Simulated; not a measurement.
# Simulated STM of Hf2CS2 MXene, 3 layers, AB, part 2 of 3

What would an STM show on Hf2CS2 MXene, 3 layers, AB at several biases?

Plane-wave DFT, PBE-D4, built-in PAW (the session's first sound run).

So far. Step 2 (Relaxation): The lattice constant a goes from 3.289 to 3.417 Å.

### Step 3. Images and spectra

This step: plane-wave DFT, PBE-D4, built-in PAW; Tersoff-Hamann images.

In the Tersoff-Hamann model the current follows the density of the states between the Fermi level and the bias, at the tip's place. That density is a faint tail, so the mesh is dense, empty bands are added and converged tightly, and narrow windows give the spectrum.

The cell differs from the one that the last finished run ended in (c 80.361 → 40.305 Å).

input.yaml

```yaml
crystal:
  lattice:
    - [3.4166463239, 0.0, 0.0]
    - [-1.7083231619, 2.9589025122, 0.0]
    - [0.0, 0.0, 40.3054230165]
  atoms:
    - { symbol: S, position: [0.3333333333, 0.6666666667, 0.2108897355] }
    - { symbol: Hf, position: [0.6666666667, 0.3333333333, 0.2495209064] }
    - { symbol: C, position: [0.0, 0.0, 0.28217944] }
    - { symbol: Hf, position: [0.3333333333, 0.6666666667, 0.3147909986] }
    - { symbol: S, position: [0.6666666667, 0.3333333333, 0.3533811006] }
    - { symbol: S, position: [0.6666666667, 0.3333333333, 0.4356942911] }
    - { symbol: Hf, position: [0.0, 0.0, 0.4741606002] }
    - { symbol: C, position: [0.3333333333, 0.6666666667, 0.5067833135] }
    - { symbol: Hf, position: [0.6666666667, 0.3333333333, 0.5393619246] }
    - { symbol: S, position: [0.0, 0.0, 0.5778797181] }
    - { symbol: S, position: [0.3333333333, 0.6666666667, 0.6466867128] }
    - { symbol: Hf, position: [0.6666666667, 0.3333333333, 0.6852832146] }
    - { symbol: C, position: [0.0, 0.0, 0.7178499961] }
    - { symbol: Hf, position: [0.3333333333, 0.6666666667, 0.7505055499] }
    - { symbol: S, position: [0.6666666667, 0.3333333333, 0.7891102645] }
kpoints:
  mp_grid: { grid: [24, 24, 1] }
hamiltonian:
  xc: pbe
  dispersion: d4
scf:
  occupations: { method: fermi_dirac, width: 0.05 }
  convergence: { dr2_threshold: 1.0e-09 }
  n_extra_bands: 24
efield:
  axis: 3
  dipole_correction: true
  ramp_position: 0.97
  ramp_width: 0.06
output:
  band_densities:
    - { e_range: [-0.8, 0] }
    - { e_range: [-2.0, 0] }
    - { e_range: [-3.0, 0] }
    - { e_range: [0, 0.8] }
    - { e_range: [0, 2.0] }
    - { e_range: [0, 3.0] }
    - { e_range: [-3.0, -2.8] }
    - { e_range: [-2.8, -2.6] }
    - { e_range: [-2.6, -2.4] }
    - { e_range: [-2.4, -2.2] }
    - { e_range: [-2.2, -2.0] }
    - { e_range: [-2.0, -1.8] }
    - { e_range: [-1.8, -1.6] }
    - { e_range: [-1.6, -1.4] }
    - { e_range: [-1.4, -1.2] }
    - { e_range: [-1.2, -1.0] }
    - { e_range: [-1.0, -0.8] }
    - { e_range: [-0.8, -0.6] }
    - { e_range: [-0.6, -0.4] }
    - { e_range: [-0.4, -0.2] }
    - { e_range: [-0.2, 0.0] }
    - { e_range: [0.0, 0.2] }
    - { e_range: [0.2, 0.4] }
    - { e_range: [0.4, 0.6] }
    - { e_range: [0.6, 0.8] }
    - { e_range: [0.8, 1.0] }
    - { e_range: [1.0, 1.2] }
    - { e_range: [1.2, 1.4] }
    - { e_range: [1.4, 1.6] }
    - { e_range: [1.6, 1.8] }
    - { e_range: [1.8, 2.0] }
    - { e_range: [2.0, 2.2] }
    - { e_range: [2.2, 2.4] }
    - { e_range: [2.4, 2.6] }
    - { e_range: [2.6, 2.8] }
    - { e_range: [2.8, 3.0] }
  band_residual_tolerance: 0.0001
  dos: { projected: true, e_range: [-5, 4] }
  write_potential: true
  write_density: true
  volumetric_format: npy
```

The run is started by

```sh
dft run input.yaml --threads 4 --pin off --max-ram 6144MiB --backend cpu --events-out ev --progress --plain --runs-dir out
```

Numbers of over 12 decimals in the logs are rounded to 6 here.

Log:

```text
[...]
Crystal: 15 atoms, lattice volume = 407.469 Å³
Basis set: ecut = 420 eV, 7959 PW (Γ)
Bands: 126, of which v1, the nominal top of the filled ones, is band 102 counted from 1 (101 counted from 0)
Symmetry: 6 space group operations
[...]
k-points: 61 of 576 (time reversal used)
[...]
SCF iter   1: F=—  HF=-100515.315205 eV  |F-HF|=—  |Δ(HF+E_count)|=         —  Δρ=2.55e-3  dr2=9.58e-2  ethr=1.77e-3  p=0.000 e·Å  D=6.79e-5 V/Å  ΔV_dip=-0.00 eV  dr2_dipole=5.24e-3  V_vac-E_F(+/−)=6.18/6.19 eV  ⟨swp⟩=6.5  Hψ=30398  notcnv=0  defer=532
efield: sawtooth ramp at fractional position 0.9700 (set: `efield.ramp_position`, or a place that a band, a saddle search or an elastic batch's reference lends), width 0.0600; the density the first Hamiltonian is built on has a dipole p = 0.000 e·Å; the dipole correction subtracts the counter field D = 6.79e-5 V/Å, which shifts the + side's vacuum level by -0.00 eV against the − side's; the planar-averaged density in the ramp window peaks in size at 3.8e-5 e/Å³
[...]
SCF iter   2: F=—  HF=-100515.334082 eV  |F-HF|=—  |Δ(HF+E_count)|=   1.89e-2  Δρ=2.14e-3  dr2=5.95e-2  ethr=4.69e-5  p=0.001 e·Å  D=3.94e-4 V/Å  ΔV_dip=-0.02 eV  dr2_dipole=1.21e-5  V_vac-E_F(+/−)=6.20/6.21 eV  ⟨swp⟩=2.9  Hψ=15809  notcnv=0  defer=903
[...]
SCF iter   9: F=-100515.324206 eV  HF=-100515.324206 eV  |F-HF|=1.60e-10  |Δ(HF+E_count)|=   1.91e-9  Δρ=2.48e-7  dr2=3.88e-10  ethr=1.00e-12  p=0.000 e·Å  D=2.17e-4 V/Å  ΔV_dip=-0.01 eV  dr2_dipole=1.24e-10  V_vac-E_F(+/−)=6.13/6.14 eV  ⟨swp⟩=16.8  Hψ=35858  notcnv=0
SCF 1 converged in 9 iterations: F = -100515.324206 eV  dr2 = 3.88e-10
[...]
SCF converged after 9 iterations
Free energy (F): -100515.324206 eV
[...]
Internal energy: -100515.299835 eV  (E = F + TS)
E sigma→0 (E₀):  -100515.312021 eV
Entropy (-TS):   -0.024372 eV (-1.625 meV/atom)
Fermi energy:    6.232105 eV
Dipole field:    D = 0.000207 V/Å  (p = 0.000465 e·Å, saw-weighted, corrected)
Work function:   Φ+ = 6.1289 eV   Φ− = 6.1373 eV
Levels:          The Fermi level and band energies are counted from a zero that moves with the ramp; work functions are not
[...]
--- Band table (eV; the first three rows and the last of 61) ---
  k-point 0: bands = [... 98 lower, 6.6718, 6.6718, 6.6964, 6.6964, 7.7956, 7.7956, 7.8208, 7.8208, ... 20 higher]
  k-point 1: bands = [... 98 lower, 6.4680, 6.4828, 6.5603, 6.5826, 7.8106, 7.8338, 7.8476, 7.9056, ... 20 higher]
  k-point 2: bands = [... 98 lower, 6.2395, 6.2761, 6.3178, 6.3372, 7.6902, 7.7328, 7.7495, 8.1433, ... 20 higher]
  k-point 60: bands = [... 98 lower, 4.1270, 4.1277, 4.1277, 4.5005, 9.0130, 9.0250, 9.0269, 9.1124, ... 20 higher]
--- Band densities, each state counted as filled ---
  window                                       electrons  max residual (eV)  cut levels
  e_range: [-0.8, 0]                            3.048611             5.1e-6           0
  e_range: [-2, 0]                             17.163194             5.1e-6           0
  e_range: [-3, 0]                             35.152778             5.1e-6           0
  e_range: [0, 0.8]                             2.187500             4.3e-5           0
  e_range: [0, 2]                               6.444444             4.3e-5           0
  e_range: [0, 3]                              11.090278             4.3e-5           0
  e_range: [-3, -2.8]                           2.298611             2.1e-6           0
  e_range: [-2.8, -2.6]                         4.781250             2.0e-6           0
  e_range: [-2.6, -2.4]                         5.076389             2.1e-6           0
  e_range: [-2.4, -2.2]                         2.923611             1.8e-6           0
  e_range: [-2.2, -2]                           2.909722             2.3e-6           0
  e_range: [-2, -1.8]                           2.729167             2.0e-6           0
  e_range: [-1.8, -1.6]                         2.871528             2.5e-6           0
  e_range: [-1.6, -1.4]                         2.739583             2.5e-6           0
  e_range: [-1.4, -1.2]                         2.468750             2.1e-6           0
  e_range: [-1.2, -1]                           1.482639             2.6e-6           0
  e_range: [-1, -0.8]                           1.822917             2.1e-6           0
  e_range: [-0.8, -0.6]                         1.322917             2.2e-6           0
  e_range: [-0.6, -0.4]                         0.670139             2.6e-6           0
  e_range: [-0.4, -0.2]                         0.489583             2.2e-6           0
  e_range: [-0.2, 0]                            0.565972             5.1e-6           0
  e_range: [0, 0.2]                             0.604167             3.7e-5           0
  e_range: [0.2, 0.4]                           0.548611             4.3e-5           0
  e_range: [0.4, 0.6]                           0.409722             4.0e-5           0
  e_range: [0.6, 0.8]                           0.625000             3.2e-5           0
  e_range: [0.8, 1]                             0.562500             2.7e-5           0
  e_range: [1, 1.2]                             0.604167             3.4e-5           0
  e_range: [1.2, 1.4]                           0.750000             3.4e-5           0
  e_range: [1.4, 1.6]                           0.750000             3.4e-5           0
  e_range: [1.6, 1.8]                           0.774306             3.4e-5           0
  e_range: [1.8, 2]                             0.815972             3.4e-5           0
  e_range: [2, 2.2]                             0.836806             2.8e-5           0
  e_range: [2.2, 2.4]                           0.708333             3.4e-5           0
  e_range: [2.4, 2.6]                           0.708333             3.2e-5           0
  e_range: [2.6, 2.8]                           0.927083             3.2e-5           0
  e_range: [2.8, 3]                             1.465278             3.3e-5           0
```

Run time: 3.1 min. Hardware: 4 threads of Arm Neoverse V1, shared host; peak memory 3.4 GiB; 12 min of CPU time.

Numbers from this step:

* energy at zero smearing: -100515.3120 eV
* work function, upper face: 6.129 eV
* dipole along the normal: 4.65e-4 e·Å
* decay constant at -0.8 V: 1.335 Å⁻¹
* decay constant at -2 V: 1.451 Å⁻¹
* decay constant at -3 V: 1.505 Å⁻¹
* decay constant at +0.8 V: 1.360 Å⁻¹
* decay constant at +2 V: 1.226 Å⁻¹
* decay constant at +3 V: 1.084 Å⁻¹

Tip height over the top atom over a1 and a2. Constant current at the density 7.131e-08 e/Å^3, sample bias +0.8 V.

Ten even steps from '_' (4.92 Å) to '@' (5.06 Å):
```
++++++++++++++====================++++++++++++++
++++++++========--------------========++++++++++
++++++======----::::::::::::----======++++++++++
++++====----::::::......::::::----====++++++**++
++++====--::::............::::--====++++********
++++==--::::..__________..::::--==++++**********
++====--::..____________..::--====++************
++==--::::..__________..::::--==++****######****
++==--::....________....::--==++****########****
++==--::....______....::--==++**####%%%%%%####**
++==--::....____....::--==++**####%%%%%%%%####**
++==--::::......::::--==++**##%%%%%%@@%%%%%%##**
++==--::::::::::::--==++**##%%%%@@@@@@@@%%%%##**
++==----::::::----==++**##%%%%@@@@@@@@@@%%%%##**
++====--------====++**##%%%%@@@@@@@@@@@@%%%%##**
++======--======++**####%%@@@@@@@@@@@@@@%%####**
++++========++++****##%%%%@@@@@@@@@@@@%%%%##****
++++======++++****##%%%%@@@@@@@@@@@@@@%%%%##****
++++++++++++****####%%%%%%@@@@@@@@%%%%%%####****
++++++++++******####%%%%%%%%%%%%%%%%%%####******
++++++++++******########%%%%%%%%########******++
++++++++************##############************++
++++++++++********************************++++++
++++++++++++++++++++++++++++++++++++++++++++++++
```
Columns: a1 from 0 to 0.958; rows upwards: a2 from 0 to 0.958.

Tip height over the top atom over a1 and a2. Constant current at the density 2.012e-06 e/Å^3, sample bias +3 V.

Values in Å, 12 rows by 16 columns, each cell a mean:
```
4.995 4.995 4.995 4.995 4.995 4.995 4.995 4.996 4.995 4.995 4.995 4.995 4.994 4.995 4.995 4.995
4.996 4.994 4.993 4.991 4.990 4.990 4.990 4.989 4.990 4.990 4.991 4.993 4.994 4.995 4.996 4.996
4.997 4.994 4.991 4.989 4.987 4.985 4.985 4.985 4.987 4.989 4.991 4.994 4.997 4.999 4.999 4.999
4.998 4.995 4.990 4.987 4.984 4.983 4.983 4.985 4.988 4.992 4.996 4.999 5.003 5.004 5.004 5.002
4.999 4.995 4.990 4.987 4.984 4.984 4.986 4.989 4.994 4.998 5.003 5.007 5.010 5.010 5.008 5.005
5.000 4.995 4.990 4.987 4.986 4.987 4.990 4.994 5.000 5.006 5.012 5.015 5.016 5.015 5.011 5.006
5.000 4.995 4.990 4.989 4.989 4.992 4.997 5.002 5.008 5.014 5.019 5.021 5.020 5.017 5.012 5.006
4.999 4.995 4.991 4.991 4.993 4.997 5.003 5.008 5.015 5.019 5.023 5.023 5.021 5.017 5.011 5.005
4.998 4.994 4.994 4.994 4.998 5.002 5.008 5.013 5.018 5.021 5.022 5.021 5.018 5.014 5.008 5.003
4.996 4.995 4.995 4.997 5.000 5.004 5.009 5.013 5.016 5.018 5.018 5.016 5.012 5.008 5.003 4.999
4.995 4.995 4.996 4.998 5.001 5.004 5.007 5.009 5.011 5.011 5.010 5.008 5.005 5.002 4.998 4.997
4.995 4.995 4.996 4.997 4.999 5.000 5.002 5.003 5.003 5.003 5.002 5.001 4.999 4.997 4.996 4.995
```
Columns: a1 from 0 to 0.958; rows upwards: a2 from 0 to 0.958.

Tip height over the top atom over a1 and a2. Constant current at the density 1.431e-07 e/Å^3, sample bias -0.8 V.

Values in Å, 12 rows by 16 columns, each cell a mean:
```
4.989 4.989 4.990 4.991 4.992 4.994 4.995 4.995 4.995 4.994 4.993 4.992 4.991 4.990 4.989 4.989
4.991 4.990 4.989 4.987 4.987 4.986 4.986 4.986 4.986 4.987 4.987 4.988 4.990 4.991 4.991 4.992
4.994 4.991 4.987 4.985 4.982 4.980 4.980 4.980 4.982 4.984 4.988 4.991 4.994 4.996 4.997 4.996
4.998 4.993 4.987 4.982 4.979 4.977 4.978 4.980 4.984 4.989 4.995 5.000 5.003 5.005 5.004 5.002
5.000 4.994 4.987 4.982 4.978 4.978 4.980 4.985 4.992 4.998 5.005 5.010 5.014 5.014 5.011 5.007
5.002 4.994 4.987 4.982 4.981 4.982 4.987 4.994 5.003 5.010 5.017 5.022 5.023 5.022 5.017 5.011
5.001 4.994 4.987 4.984 4.985 4.989 4.996 5.004 5.014 5.021 5.027 5.030 5.029 5.026 5.018 5.011
4.999 4.992 4.987 4.987 4.991 4.996 5.005 5.013 5.022 5.028 5.032 5.033 5.030 5.025 5.016 5.008
4.995 4.991 4.989 4.990 4.996 5.002 5.011 5.019 5.026 5.031 5.032 5.031 5.026 5.020 5.011 5.003
4.992 4.990 4.991 4.994 4.999 5.005 5.014 5.019 5.024 5.026 5.026 5.023 5.017 5.011 5.003 4.997
4.989 4.989 4.991 4.994 5.000 5.005 5.011 5.014 5.017 5.017 5.015 5.012 5.007 5.002 4.996 4.992
4.989 4.989 4.991 4.994 4.997 5.001 5.004 5.005 5.006 5.006 5.004 5.001 4.997 4.994 4.991 4.989
```
Columns: a1 from 0 to 0.958; rows upwards: a2 from 0 to 0.958.

Tip height over the top atom over a1 and a2. Constant current at the density 2.435e-07 e/Å^3, sample bias -2 V.

Ten even steps from '0' (4.95 Å) to '9' (5.06 Å):
```
222223333344443333322222
222222233333333322222222
222222222222222222222222
322222111111111222223333
332221110000111222333333
332211000000011223344444
433211000000112334445544
433210000000123345555555
433210000001233456666665
443210000012344566777665
543210000123456677887766
543211011234566788888766
543211112345677899998776
433211123346678999998766
433222233456789999998765
432222234567899999998765
432222345667899999987665
332223345678899999887654
322223445678899998876544
322233455677888887765543
222233455667777776655433
222233445666676666544332
222233445556666555443322
222233344445554444333222
```
Columns: a1 from 0 to 0.958; rows upwards: a2 from 0 to 0.958.

Density over a1 and a2. Constant height 5 Å over the top atom, sample bias -3 V.

Ten even steps from '0' (2.66 × 1e-7 e/Å³) to '9' (3.73 × 1e-7 e/Å³):
```
000111222333333222111000
001111122222222211111000
111111111111111111111111
111111111111111111111111
211111000000001111122222
221110000000001112222222
222110000000011222333333
322110000000112233444443
332110000001123344555544
432110000011234456666654
432110000112345667777665
432110001123456778887765
432110011234567888888765
432111112345678899988765
322111122346788999988764
321111123456789999987654
221111223467889999887643
211111234567889998876543
211112234567888888765432
111112234567788877654322
100112234566777766543221
000112234456666654432211
000112233445555443322110
000112223344444332221100
```
Columns: a1 from 0 to 0.958; rows upwards: a2 from 0 to 0.958.

Local density of states 4 A over the top atom against energy, zero at the Fermi level; values in e/(Å³ eV):

```tsv
energy (eV)	mean over the cell	over S (atom 15)	over Hf (atom 14)
-2.90	9.6e-7	1.3e-6	8.4e-7
-2.70	1.5e-6	2.7e-6	1.1e-6
-2.50	1.5e-6	2.7e-6	1.3e-6
-2.30	1.7e-6	2.9e-6	1.2e-6
-2.10	2.3e-6	3.3e-6	1.9e-6
-1.90	2.6e-6	3.8e-6	2.1e-6
-1.70	2.1e-6	3.2e-6	1.5e-6
-1.50	1.5e-6	2.7e-6	7.0e-7
-1.30	1.4e-6	2.7e-6	5.0e-7
-1.10	1.5e-6	2.6e-6	7.3e-7
-0.90	2.0e-6	3.2e-6	1.2e-6
-0.70	3.1e-6	3.9e-6	2.6e-6
-0.50	2.9e-6	3.6e-6	2.5e-6
-0.30	2.8e-6	3.4e-6	2.4e-6
-0.10	1.7e-6	2.2e-6	1.3e-6
0.10	1.9e-6	2.4e-6	1.5e-6
0.30	8.6e-7	1.3e-6	4.6e-7
0.50	9.5e-7	1.3e-6	6.1e-7
0.70	1.7e-6	2.3e-6	1.1e-6
0.90	2.0e-6	2.5e-6	1.5e-6
1.10	2.2e-6	2.8e-6	1.7e-6
1.30	3.4e-6	4.2e-6	2.7e-6
1.50	3.9e-6	4.5e-6	3.3e-6
1.70	3.9e-6	4.7e-6	3.2e-6
1.90	5.1e-6	5.8e-6	4.5e-6
2.10	8.3e-6	9.4e-6	7.4e-6
2.30	1.0e-5	1.2e-5	9.7e-6
2.50	9.2e-6	1.0e-5	8.4e-6
2.70	1.6e-5	1.7e-5	1.5e-5
2.90	1.7e-5	1.9e-5	1.6e-5
```

States from -2 to 0 eV. The planar mean of the window's density by height over the top atom:

```tsv
height over the top atom (Å)	planar mean of the window's density (e/Å³)
1.50	0.00738
1.75	0.00344
2.00	0.00160
2.25	7.5e-4
2.50	3.5e-4
2.75	1.7e-4
3.00	8.0e-5
3.25	3.8e-5
3.50	1.8e-5
3.75	8.9e-6
4.00	4.3e-6
4.25	2.1e-6
4.50	1.0e-6
4.75	5.0e-7
5.00	2.4e-7
5.25	1.2e-7
5.50	5.9e-8
5.75	2.9e-8
6.00	1.5e-8
6.25	7.3e-9
6.50	3.7e-9
6.75	1.8e-9
```

Projected DOS per atom over height of the atomic layer and energy from the Fermi level. Layers: S Hf C Hf S S Hf C Hf S S Hf C Hf S from below.

Ten even steps from '0' (0.08 states/eV) to '9' (1.67 states/eV), each cell a mean:
```
061600616006160
071700717007170
041400515004140
020200202002020
020200202002020
020200202002020
020200202002020
010100101001010
010100101001010
000000000000000
100010000010001
302033020330203
613155131441316
822388332883328
833377333883337
969687585775859
558556697896966
622265221331225
523266332332335
422253222552223
122223222542222
012111121111210
```
Columns: height of the atomic layer (Å) from 8.5 to 31.8 (not evenly spaced); rows upwards: energy from the Fermi level (eV) from -4.97 to 3.92.

Band density in the ca plane at fractional y = 0.667, with atoms of S and Hf and C within 0.2 Å of it.

Ten even steps from '0' (0.02 × 1e-2 Å⁻³) to '9' (9.44 × 1e-2 Å⁻³), each cell a mean:
```
11000122110000012210000000000012210000000000
11000122110000012210000000000012210000000000
11000111100000011110000000000011110000011100
00000011000000000000001121100000000001233200
01111000000000000000013554210000000013544310
11111000000000000000015998410000000014501310
11111000000000000000014776310000000014523310
00010000000000000000012332100000000002444210
10000111100000001100001111000011100000122100
```
Columns run along c (16.0 Å, from fractional 0.29 to 0.69 of the cell), rows up along a (3.4 Å). Atoms in or near the plane, at fractional coordinates: Hf at (0.31, 0.33), C at (0.51, 0.33), S at (0.65, 0.33).

Band density in the ca plane at fractional y = 0.667, with atoms of S and Hf and C within 0.2 Å of it.

Ten even steps from '0' (0.00 Å⁻³) to '9' (0.30 Å⁻³), each cell a mean:
```
00000000000000001111111121111123431000013443
00000000000000000111111221111134431000023553
00000000000000112221111111111123321000012332
00000000000001357642100111111122210000001111
00000000000002699962100011222111100000000000
00000000000013980463000001223210000000000000
00000000000013895763100001232211000000000000
00000000000001489852100011121111100000000011
00000000000000134431101111111122211000011222
```
Columns run along c (16.0 Å, from fractional 0.07 to 0.46 of the cell), rows up along a (3.4 Å). Atoms in or near the plane, at fractional coordinates: S at (0.21, 0.33), Hf at (0.31, 0.33).

Band density in the ca plane at fractional y = 0.667, with atoms of S and Hf and C within 0.2 Å of it.

Ten even steps from '0' (0.00 Å⁻³) to '9' (0.54 Å⁻³), each cell a mean:
```
00000000000000011111112332211123321000013443
00000000000000001111123333211123431000023554
00000000000000112221112222211123321000012333
00000000000001356642111122211222210000001111
00000000000002698863100111233221100000000000
00000000000014990474100011233311000000000000
00000000000013894774100011233311000000000000
00000000000002478853111111222221110000000111
00000000000000134432111222211222211000011222
```
Columns run along c (16.0 Å, from fractional 0.07 to 0.46 of the cell), rows up along a (3.4 Å). Atoms in or near the plane, at fractional coordinates: S at (0.21, 0.33), Hf at (0.31, 0.33).

By hand: a state at energy E under a flat barrier decays with κ = 0.512 √(barrier in eV) Å⁻¹. For the window at +0.8 V the mean barrier is 6.13 − (+0.40) = 5.73 eV, so κ = 1.23 Å⁻¹ for states at the zone centre; the fit gives 1.36 Å⁻¹. It is larger, as for states with momentum along the surface, which decay faster.

Over the biases and setpoints the corrugation runs from 0.040 to 0.55 Å.

(Continued in part 3 of 3.)

[Logs are printed without paths, hosts, clocks, repeated set-up lines and the standing remarks that a program may print on its own settings, such as how far it seeks lower states.]

[Hosts, paths, dates, database ids (printed as entryN), source tags and the programs' standing remarks are cut or masked in the printed files.]
